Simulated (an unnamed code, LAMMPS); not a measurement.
# A ladder of settings on aqueous H3O+ and Cl-, 5.6 mol of acid per kg of water at 280 K (207 atoms), part 3 of 4

One fixed geometry of aqueous H3O+ and Cl-, 5.6 mol of acid per kg of water at 280 K (207 atoms) is solved on a ladder of settings. A setting counts as converged where the r.m.s. difference of forces stays under 1 % of the r.m.s. force.

unnamed code; Kohn-Sham DFT, PBE+D3(BJ), PAW (set soft_2), plane waves.

The cell: 65 O, 136 H and 6 Cl. The network of contacts between molecules at the start is that of the classical potential that made the cell. The density was typed from a rule of thumb and may lie off the real one at this temperature. Only the Γ point is sampled in the main run, in a cell whose shortest periodic width is 13 Å.

So far. Step 7 (Cutoff 600 eV): Forces differ from the reference by 8.4 meV/Å r.m.s., 1.4 % of their size, over a tolerance of 1 %; the energy by -4.6 meV/atom and the pressure by -0.054 GPa. It took 18 s and 9 cycles; the reference's time can't be set against it, since the two runs asked for unlike analyses. This is the tighter run, so the reference isn't converged in this setting (nor is this run shown to be).

### 9. Support functions medium

The cell is solved in localised support functions. Besides, the program derives a nominal cutoff of 464 eV for this run, against the reference's 420.

This step: Kohn-Sham DFT, PBE+D3(BJ), PAW (set soft_2), localised support functions (medium) (unnamed code).

The input, input.yaml:

```yaml
crystal:
  lattice:
    - [12.84448, 0.0, 0.0]
    - [0.0, 12.84448, 0.0]
    - [0.0, 0.0, 12.84448]
  atoms:
    [... the 207 atom lines of step 3 ...]
kpoints:
  mp_grid: { grid: [1, 1, 1] }
hamiltonian:
  xc: pbe
  dispersion: d3bj
scf:
  occupations: { method: fixed }
  eigensolver: { kind: { support_functions: { accuracy: medium } } }
  max_iter: 150
output:
  forces: true
  stress: true
  populations: true
  dos:
    method: { smearing: { sigma: 0.08 } }
    de: 0.1
    projected: { site_lists: { Cl: [Cl], H: [H], O: [O] } }
  eigenvalues: true
```

Launch:

```
$ dft run input.yaml --threads 8 --pin off --max-ram 15872MiB --backend cpu --events-out ev --progress --plain --runs-dir out
```

Numbers of over 12 decimals in the logs are rounded to 6 here.

What it wrote:

```text
Warning: scf.eigensolver.kind.support_functions: disabling space-group detection — the functions' gradient is summed over unrotated k-points, so no spatial operation reduces the k-mesh or symmetrises the density; time reversal is kept, so that k and −k are solved as one point where they differ and the mesh holds both, and exact exchange and, on two spinor components, a DFT+U term hold to it where the run has them: [...]
Warning: basis.ecutwfc = 464 eV, auto-derived: no grid that the accuracy of the support functions lays serves the files at the lower one that their records recommend; a deck with other species or settings can derive another value
settings of this run that can trade accuracy for cost: scf.eigensolver.kind.support_functions [...]
[...]
Crystal: 207 atoms, lattice volume = 2119.091 Å³
Basis set: ecut = 464 eV, 47937 PW (Γ), exchange–correlation on 192×192×192 points (8 copies of the dense FFT grid, shifted against one another)
Bands: 341, of which v1, the nominal top of the filled ones, is band 284 counted from 1 (283 counted from 0)
Symmetry: 1 space group operations
k-points: 1
[...]
SCF iter   1: F=—  HF=-45547.638075 eV  |F-HF|=—  |Δ(HF+E_count)|=         —  Δρ=9.13e-2  dr2=1.48e2  ethr=1.00e-1
[...]
SCF iter  11: F=—  HF=-45559.479837 eV  |F-HF|=—  |Δ(HF+E_count)|=   3.84e-3  Δρ=1.31e-5  dr2=6.57e-6  ethr=9.06e-9  κ⁻¹=4.1e-6(r=7)
SCF iter  12: F=-45559.482751 eV  HF=-45559.482752 eV  |F-HF|=7.89e-7  |Δ(HF+E_count)|=   2.92e-3  Δρ=8.05e-6  dr2=1.77e-6  ethr=1.16e-9
SCF 1 converged in 12 iterations: F = -45559.513057 eV  dr2 = 1.77e-6
[...]
output.dos: on the support functions the solved levels are converged up to 7.439 eV from the Fermi level, so that the curves end at 6.977 eV, below the run's highest bands: a larger scf.n_extra_bands or scf.max_iter (beside forces or a stress its default or more) can extend them
SCF converged after 12 iterations
[...]
Free energy (F): -45559.513057 eV
[...]
Internal energy: -45559.513057 eV  (E = F + TS)
E sigma→0 (E₀):  -45559.513057 eV
Fermi energy:    -1.587022 eV
[...]
Σ components = -45559.513057   (vs F -45559.513057, Δ=0.00e0)
--- Forces (eV/Å), atoms counted from 1 ---
  atom   1  O      0.53480788    -0.72474200    -1.12663300
  atom   2  H      0.19393841     0.66587231     0.21765758
  atom   3  H     -0.28010362     0.40781365     0.02505361
  atom   4  H     -0.49193475    -0.54419342     0.70311809
[...]
atom 207  Cl    -0.28006607     0.02849544    -0.20419135
  max |Σ_I F_I| component: 4.09e-3 eV/Å
--- Stress (GPa, compression-positive) ---
       -2.098236       0.096126      -0.036020
        0.096127      -1.972824       0.306607
       -0.036028       0.306619      -2.204699
  P = ⅓ Tr σ = -2.0919 GPa (-20.919 kbar)
--- Band table (eV) ---
[...]
--- Löwdin populations: 207 sites ---
  site symbol       q [e]
     0      O      6.4632
     1      H      0.5612
     2      H      0.5814
[...]
206     Cl      7.5060
  spilling = 0.010640 (of n_electrons = 568.000000)
[...]
```

It took 62 s on 8 threads of Intel Xeon 6975P-C (Granite Rapids), shared host; peak memory 3.8 GiB; 7.8 min of CPU time.

The program notes that the band table was not solved further than the SCF left it and it switched symmetry off.

Keys that differ from the reference: support_functions.accuracy = "medium" and scf.max_iter = 150.

Forces differ from the reference by 12 meV/Å r.m.s., 2.1 % of their size, over a tolerance of 1 %; the energy by -5.7 meV/atom and the pressure by -0.075 GPa. It took 62 s and 12 cycles; the reference's time can't be set against it, since the two runs asked for unlike analyses.

### 10. K-mesh 2×2×2

Large cells are often run on few k-points; this run checks whether the reference had enough.

This step: Kohn-Sham DFT, PBE+D3(BJ), PAW (set soft_2), plane waves (unnamed code).

input.yaml, the sections that differ from step 9:

```yaml
kpoints:
  mp_grid: { grid: [2, 2, 2] }
scf:
  occupations: { method: fixed }
output:
  forces: true
  stress: true
  populations: true
  dos:
    method: { smearing: { sigma: 0.1 } }
    de: 0.1
    projected: { site_lists: { Cl: [Cl], H: [H], O: [O] } }
  eigenvalues: true
# crystal, hamiltonian: as in step 9
```

What it wrote:

```text
[...]
Crystal: 207 atoms, lattice volume = 2119.091 Å³
Basis set: ecut = 420 eV, 41395 PW (Γ), exchange–correlation on 180×180×180 points (8 copies of the dense FFT grid, shifted against one another)
Bands: 491, of which v1, the nominal top of the filled ones, is band 284 counted from 1 (283 counted from 0)
Symmetry: 1 space group operations
[...]
k-points: 8
[...]
SCF iter   1: F=—  HF=-45558.526196 eV  |F-HF|=—  |Δ(HF+E_count)|=         —  Δρ=3.07e-3  dr2=2.81e-1  ethr=1.77e-3  ⟨swp⟩=4.2  Hψ=14057  notcnv=0  defer=1632
[...]
SCF iter   8: F=—  HF=-45558.344485 eV  |F-HF|=—  |Δ(HF+E_count)|=   1.23e-6  Δρ=5.19e-6  dr2=4.37e-7  ethr=2.79e-10  ⟨swp⟩=3.0  Hψ=4655  notcnv=0  defer=1611
SCF iter   9: F=-45558.344485 eV  HF=-45558.344485 eV  |F-HF|=2.24e-9  |Δ(HF+E_count)|=   1.91e-8  Δρ=1.18e-6  dr2=2.53e-8  ethr=1.76e-11  ⟨swp⟩=15.0  Hψ=30467  notcnv=0
SCF 1 converged in 9 iterations: F = -45558.344485 eV  dr2 = 2.53e-8
[...]
SCF converged after 9 iterations
Free energy (F): -45558.344485 eV
[...]
Internal energy: -45558.344485 eV  (E = F + TS)
E sigma→0 (E₀):  -45558.344485 eV
Fermi energy:    -1.586859 eV
[...]
Σ components = -45558.344485   (vs F -45558.344485, Δ=0.00e0)
--- Forces (eV/Å), atoms counted from 1 ---
  atom   1  O      0.52614192    -0.71459849    -1.10374194
  atom   2  H      0.21461243     0.67024450     0.21062356
  atom   3  H     -0.28882319     0.41160772     0.01076926
  atom   4  H     -0.49102290    -0.56423191     0.70360462
[...]
atom 207  Cl    -0.27973215     0.02860069    -0.20419715
  max |Σ_I F_I| component: 4.12e-5 eV/Å
--- Stress (GPa, compression-positive) ---
       -2.020121       0.090271      -0.033198
        0.090271      -1.902719       0.306172
       -0.033198       0.306172      -2.128746
  P = ⅓ Tr σ = -2.0172 GPa (-20.172 kbar)
--- Band table (eV; the first three rows and the last of 8) ---
[...]
--- Löwdin populations: 207 sites ---
  site symbol       q [e]
     0      O      6.4635
     1      H      0.5611
     2      H      0.5813
[...]
206     Cl      7.5058
  spilling = 0.010621 (of n_electrons = 568.000000)
```

It took 1.9 min on 8 threads; peak memory 12 GiB; 12 min of CPU time.

The program notes that it cut back its work space to fit the memory limit.

Forces differ from the reference by 0.42 meV/Å r.m.s., 0.07 % of their size, well within a tolerance of 1 %; the energy by -0.071 meV/atom. It took 1.9 min and 9 cycles; the reference's time can't be set against it, since the two runs asked for unlike analyses.

### 11. Own harder PAW set (930 eV)

Another set of potentials is tried, to see how much of the result hangs on them. Both sets freeze the same number of core electrons. Besides, the cutoff goes from 420 to 930 eV.

This step: Kohn-Sham DFT, PBE+D3(BJ), PAW (dft set), plane waves (unnamed code).

input.yaml: that of step 10 with these lines changed.

```diff
@@ -8,3 +8,3 @@
 kpoints:
-  mp_grid: { grid: [2, 2, 2] }
+  mp_grid: { grid: [1, 1, 1] }
 hamiltonian:
@@ -12,2 +12,3 @@
   dispersion: d3bj
+  pseudopotentials: { kind: paw, source: dft }
 scf:
```

What it wrote:

```text
[...]
Crystal: 207 atoms, lattice volume = 2119.091 Å³
Basis set: ecut = 930 eV, 136411 PW (Γ), exchange–correlation on 288×288×288 points (8 copies of the dense FFT grid, shifted against one another)
Bands: 491, of which v1, the nominal top of the filled ones, is band 284 counted from 1 (283 counted from 0)
Symmetry: 1 space group operations
[...]
k-points: 1
[...]
SCF iter   1: F=—  HF=-45622.505655 eV  |F-HF|=—  |Δ(HF+E_count)|=         —  Δρ=1.13e-1  dr2=2.27e2  ethr=3.10e-3  ⟨swp⟩=5.0  Hψ=1772  notcnv=0  defer=203
[...]
SCF iter  11: F=—  HF=-45558.158453 eV  |F-HF|=—  |Δ(HF+E_count)|=   1.45e-7  Δρ=3.41e-6  dr2=1.97e-7  ethr=2.24e-10  ⟨swp⟩=3.0  Hψ=576  notcnv=0  defer=205
SCF iter  12: F=-45558.158453 eV  HF=-45558.158453 eV  |F-HF|=6.66e-9  |Δ(HF+E_count)|=   3.87e-9  Δρ=1.08e-6  dr2=2.11e-8  ethr=1.76e-11  ⟨swp⟩=18.0  Hψ=4483  notcnv=0
SCF 1 converged in 12 iterations: F = -45558.158453 eV  dr2 = 2.11e-8
[...]
SCF converged after 12 iterations
Free energy (F): -45558.158453 eV
[...]
Internal energy: -45558.158453 eV  (E = F + TS)
E sigma→0 (E₀):  -45558.158453 eV
Fermi energy:    -1.591700 eV
[...]
Σ components = -45558.158453   (vs F -45558.158453, Δ=0.00e0)
--- Forces (eV/Å), atoms counted from 1 ---
  atom   1  O      0.54147914    -0.72790137    -1.13183534
  atom   2  H      0.19477794     0.66817947     0.22135037
  atom   3  H     -0.28415226     0.41029016     0.02464216
  atom   4  H     -0.49286856    -0.54528420     0.70600436
[...]
atom 207  Cl    -0.28083178     0.02846437    -0.20407413
  max |Σ_I F_I| component: 3.25e-5 eV/Å
--- Stress (GPa, compression-positive) ---
       -2.079606       0.093649      -0.032988
        0.093649      -1.956486       0.305556
       -0.032988       0.305556      -2.188605
  P = ⅓ Tr σ = -2.0749 GPa (-20.749 kbar)
--- Band table (eV) ---
[...]
--- Löwdin populations: 207 sites ---
  site symbol       q [e]
     0      O      6.4611
     1      H      0.5605
     2      H      0.5810
[...]
206     Cl      7.5010
  spilling = 0.010891 (of n_electrons = 568.000000)
```

Run time: 45 s. Hardware: 8 threads; peak memory 9.5 GiB; 5.5 min of CPU time.

Keys that differ from the reference: hamiltonian.pseudopotentials.kind = "paw" and hamiltonian.pseudopotentials.source = "dft".

Forces differ from the reference by 12 meV/Å r.m.s., 2.0 % of their size; the pressure by -0.058 GPa and the gap by +0.0053 eV. It took 45 s and 12 cycles; the reference's time can't be set against it, since the two runs asked for unlike analyses.

### 12. Another setting: accuracy = "high" and hamiltonian.xc = "rpbe"

This functional strengthens the gradient correction of exchange, which tends to weaken binding against PBE. Changed here: accuracy = "high" and hamiltonian.xc = "rpbe".

This step: Kohn-Sham DFT, RPBE+D3(BJ), PAW (set soft_2), plane waves (unnamed code).

input.yaml, the sections that differ from step 11:

```yaml
hamiltonian:
  xc: rpbe
  dispersion: d3bj
output:
  forces: true
  stress: true
  populations: true
  dos:
    method: { smearing: { sigma: 0.15 } }
    de: 0.1
    projected: { site_lists: { Cl: [Cl], H: [H], O: [O] } }
  eigenvalues: true
accuracy: high
# crystal, kpoints, scf: as in step 11
```

What it wrote:

```text
[...]
Crystal: 207 atoms, lattice volume = 2119.091 Å³
Basis set: ecut = 420 eV, 41395 PW (Γ), exchange–correlation on 200×200×200 points (8 copies of the dense FFT grid, shifted against one another)
Bands: 491, of which v1, the nominal top of the filled ones, is band 284 counted from 1 (283 counted from 0)
Symmetry: 1 space group operations
[...]
k-points: 1
[...]
SCF iter   1: F=—  HF=-45721.924366 eV  |F-HF|=—  |Δ(HF+E_count)|=         —  Δρ=4.80e-3  dr2=4.04e-1  ethr=1.77e-3  ⟨swp⟩=5.0  Hψ=1762  notcnv=0  defer=205
[...]
SCF iter  10: F=—  HF=-45721.658012 eV  |F-HF|=—  |Δ(HF+E_count)|=   1.92e-9  Δρ=4.07e-7  dr2=2.99e-9  ethr=3.52e-12  ⟨swp⟩=2.0  Hψ=573  notcnv=0
SCF iter  11: F=-45721.658012 eV  HF=-45721.658012 eV  |F-HF|=4.51e-10  |Δ(HF+E_count)|=  8.73e-10  Δρ=1.82e-7  dr2=5.22e-10  ethr=1.00e-12  ⟨swp⟩=5.0  Hψ=1686  notcnv=0
SCF 1 converged in 11 iterations: F = -45721.658012 eV  dr2 = 5.22e-10
[...]
SCF converged after 11 iterations
Free energy (F): -45721.658012 eV
[...]
Internal energy: -45721.658012 eV  (E = F + TS)
E sigma→0 (E₀):  -45721.658012 eV
Fermi energy:    -1.463426 eV
[...]
Σ components = -45721.658012   (vs F -45721.658012, Δ=0.00e0)
--- Forces (eV/Å), atoms counted from 1 ---
  atom   1  O      0.56159362    -0.74369587    -1.16048672
  atom   2  H      0.11589968     0.63455390     0.23859248
  atom   3  H     -0.22643127     0.37333289     0.08163114
  atom   4  H     -0.48308461    -0.46218548     0.68987651
[...]
atom 207  Cl    -0.28967992     0.02206847    -0.19980953
  max |Σ_I F_I| component: 6.21e-6 eV/Å
--- Stress (GPa, compression-positive) ---
       -1.841544       0.106044      -0.032484
        0.106044      -1.701872       0.330130
       -0.032484       0.330130      -1.962551
  P = ⅓ Tr σ = -1.8353 GPa (-18.353 kbar)
--- Band table (eV) ---
[...]
--- Löwdin populations: 207 sites ---
  site symbol       q [e]
     0      O      6.4571
     1      H      0.5583
     2      H      0.5790
[...]
206     Cl      7.5182
  spilling = 0.010827 (of n_electrons = 568.000000)
```

The job ended after 14 s (8 threads; peak memory 3.3 GiB).

Forces differ from the reference by 55 meV/Å r.m.s., 9.3 % of their size; the pressure by +0.18 GPa and the gap by +0.19 eV.

### 13. Cost against change

Each row is set against the plane-wave reference (Kohn-Sham DFT, PBE+D3(BJ), PAW (set soft_2), plane waves; r.m.s. force component 0.594 eV/Å). Energies are set beside the reference only for runs with its functional, potentials and electron count. The program adds a Pulay correction for the finite basis to its stress, so pressure follows the cutoff otherwise than in a code without one. Times are for 8 threads of Intel Xeon 6975P-C (Granite Rapids), shared host. The reference's time includes ELF and grids, which some other runs skip.

| run | Δ force, r.m.s. (meV/Å) | share of r.m.s. force (%) | Δ energy (meV/atom) | Δ pressure (GPa) | Δ gap (eV) | cycles | time | host memory (GiB) |
| --- | --- | --- | --- | --- | --- | --- | --- | --- |
| reference | - | - | - | - | - | 9 | 11 s | 3.1 |
| functional PBEsol+D3(BJ) | 102 | 17.2 | - | -0.358 | -0.0568 | 9 | 11 s | 3.1 |
| functional HSE06+D3(BJ) | 351 | 59.1 | - | -2.06 | 1.85 | 16 | 2.8 min | 7.7 |
| cutoff 200 eV | 575 | 96.9 | 2131 | -3.15 | -0.358 | 10 | 5.2 s | 1.4 |
| cutoff 600 eV | 8.44 | 1.42 | -4.58 | -0.0543 | 8.0e-4 | 9 | 18 s | 4.9 |
| functional RPBE+D3(BJ) | 55.1 | 9.28 | - | 0.181 | 0.189 | 9 | 12 s | 3.1 |
| support functions medium | 12.3 | 2.07 | -5.72 | -0.0751 | 5.0e-4 | 12 | 62 s | 3.8 |
| k-mesh 2×2×2 | 0.416 | 0.07 | -0.071 | -4.0e-4 | 4.0e-4 | 9 | 1.9 min | 12 |
| own harder PAW set (930 eV) | 11.9 | 2.01 | - | -0.0581 | 0.0053 | 12 | 45 s | 9.5 |
| accuracy = "high" and hamiltonian.xc = "rpbe" | 55.1 | 9.28 | - | 0.181 | 0.189 | 11 | 14 s | 3.3 |

### 14. What the reference run shows

The comparisons rest on this run, so its electronic structure is set out here.

Neighbours are counted within 1.21 Å (H-O).

Length of the force by element and coordination:

| element | coordination | atoms | mean length of the force (eV/Å) | spread | least | most |
| --- | --- | --- | --- | --- | --- | --- |
| Cl | all | 6 | 0.430 | 0.116 | 0.270 | 0.585 |
| H | all | 136 | 1.02 | 0.405 | 0.195 | 3.76 |
| O | all | 65 | 0.778 | 0.472 | 0.192 | 3.07 |
| O | 2 | 59 | 0.678 | 0.310 | 0.192 | 1.84 |
| O | 3 | 6 | 1.76 | 0.639 | 1.02 | 3.07 |

Intrinsic-atomic-orbital charges by element and coordination:

| element | coordination | atoms | mean charge (e) | spread | least | most |
| --- | --- | --- | --- | --- | --- | --- |
| Cl | all | 6 | -0.545 | 0.0451 | -0.636 | -0.498 |
| H | all | 136 | 0.381 | 0.0204 | 0.339 | 0.436 |
| O | all | 65 | -0.746 | 0.0642 | -0.823 | -0.551 |
| O | 2 | 59 | -0.765 | 0.0256 | -0.823 | -0.713 |
| O | 3 | 6 | -0.560 | 0.0084 | -0.570 | -0.551 |

States in the cell by windows of 1 eV, zero at the Fermi level; the larger projections on atomic orbitals stand beside the total:

| from (eV) | to (eV) | total | O p | H s | Cl p |
| --- | --- | --- | --- | --- | --- |
| -10 | -9 | 10.9 | 7.9 | 2.7 | 0.0 |
| -9 | -8 | 22.6 | 15.9 | 6.1 | 0.1 |
| -8 | -7 | 58.7 | 39.9 | 17.1 | 0.5 |
| -7 | -6 | 46.5 | 32.1 | 13.5 | 0.1 |
| -6 | -5 | 14.9 | 11.9 | 1.7 | 0.1 |
| -5 | -4 | 29.4 | 22.5 | 2.8 | 0.8 |
| -4 | -3 | 54.0 | 43.1 | 3.8 | 1.6 |
| -3 | -2 | 50.1 | 40.4 | 1.7 | 4.9 |
| -2 | -1 | 99.0 | 76.2 | 0.8 | 20.8 |
| -1 | 0 | 39.2 | 33.9 | 0.2 | 4.6 |
| 0 | 1 | 0.7 | 0.6 | 0.0 | 0.0 |
| 1 | 3 | 0.0 | 0.0 | 0.0 | 0.0 |
| 3 | 4 | 2.0 | 0.1 | 1.3 | 0.0 |
| 4 | 5 | 4.7 | 0.4 | 2.8 | 0.1 |

The curve was stored every 0.10 eV, coarse against its broadening of 0.08 eV, so these counts are rough.

With fixed occupations the program's Fermi level is the highest filled level; weight inside the gap is the broadening of levels at its edges.

Between -24 and -10 eV lie 142 more states.

The levels nearest the highest filled one (over half full), pooled over k-points and spins:

| level less the highest filled one (eV) | occupation |
| --- | --- |
| -0.450 | 2 |
| -0.405 | 2 |
| -0.341 | 2 |
| -0.275 | 2 |
| -0.154 | 2 |
| 0 | 2 |
| 3.73 | 0 |
| 4.83 | 0 |
| 4.98 | 0 |
| 5.03 | 0 |
| 5.11 | 0 |
| 5.26 | 0 |

Valence density in the bc plane at fractional x = 0.046, with atoms of O and H and Cl within 0.2 Å of it. It is the smooth field of the valence electrons, not physical close to the nuclei.

Ten steps, logarithmic in the rise over the least value, from '0' (0.0 e/Å³) to '9' (5.9 e/Å³), each cell a mean:
```
0025897521000123322100000000011221000
0013565311000011111000000000124553100
0001121100000000000000000000136775210
0000000000000000000110011000124664210
0000000000000000001111122211112222100
1100000000000000001112355542100110001
2211000000000000000123576764200000012
3421000000000000000124675774200000012
3321000000000001222223566653200000001
1111000000000113576653334331100000000
0112221000101124898752122221000000000
1246654211112224687531225542100000000
1368986311112122344321236653200011111
1358985311111100111101246775211112211
1235542100111100000001134675211123321
1245321001343211000000012332111134432
2467631012577642100000000111111123321
3689963112579973200000001123221111111
4689853011368863100000001344432332212
3455421000235532000000011455322344322
1111100000012211000000001233211233321
0000111000000011222100000111000112210
0012443210000124543210000000000000000
0024786421000136543210000000000000000
```
Columns run along b (12.8 Å), rows up along c (12.8 Å). Atoms in or near the plane, at fractional coordinates: O at (0.08, 0.24), H at (0.07, 0.32), H at (0.41, 0.01), H at (0.53, 0.58), H at (0.67, 0.50), H at (0.70, 0.38), O at (0.11, 0.45), H at (0.29, 0.30), Cl at (0.65, 0.68).

ELF in the bc plane at fractional x = 0.046, with atoms of O and H and Cl within 0.2 Å of it. It is the smooth field of the valence electrons, not physical close to the nuclei.

Ten even steps from '0' (0.00) to '9' (0.95), each cell a mean:
```
0047888641000024422100000000012211000
0036887520000000000000000000147763200
0003554200000000000000000000258987420
0000010000000000000000000000035777520
0000000000000000001210133320002344200
1100000000000000000113688875200010001
3210000000000000000037987898510000012
5530000000000000000037985698730000013
4420000000000024443324898898520000002
0000000000000037877983256643100000000
0013321000100038977873012210000000000
0467764200111115888730049973100000000
1688578400111102576410158875200001100
0588777400000000011000257787300001110
0145553100000000000000247999400022320
0366300003775332100000013564100246752
0699741007998777400000000010000134531
3775785004786797510000000123320000000
7976896002578875200000001455421342101
3655652001368862000000002797411565431
0000000000023310001000000365200245662
0000111000000001234300000000000024541
0014676310000157766520000000000000000
0037888520000279865420000000000000000
```
Columns run along b (12.8 Å), rows up along c (12.8 Å). Atoms in or near the plane, at fractional coordinates: O at (0.08, 0.24), H at (0.07, 0.32), H at (0.41, 0.01), H at (0.53, 0.58), H at (0.67, 0.50), H at (0.70, 0.38), O at (0.11, 0.45), H at (0.29, 0.30), Cl at (0.65, 0.68).

Mean intrinsic-atomic-orbital charges: Cl -0.54, H +0.38, O -0.75 e. The largest share in the top eV of filled states is O p (88 % of the projected weight), and in the lowest eV of empty states H s (70 % of the projected weight).

[end of part 3 of 4]

[Logs are printed without paths, hosts, clocks, repeated set-up lines and the standing remarks that a program may print on its own settings, such as how far it seeks lower states.]

[Hosts, paths, dates, database ids (printed as entryN), source tags and the programs' standing remarks are cut or masked in the printed files.]
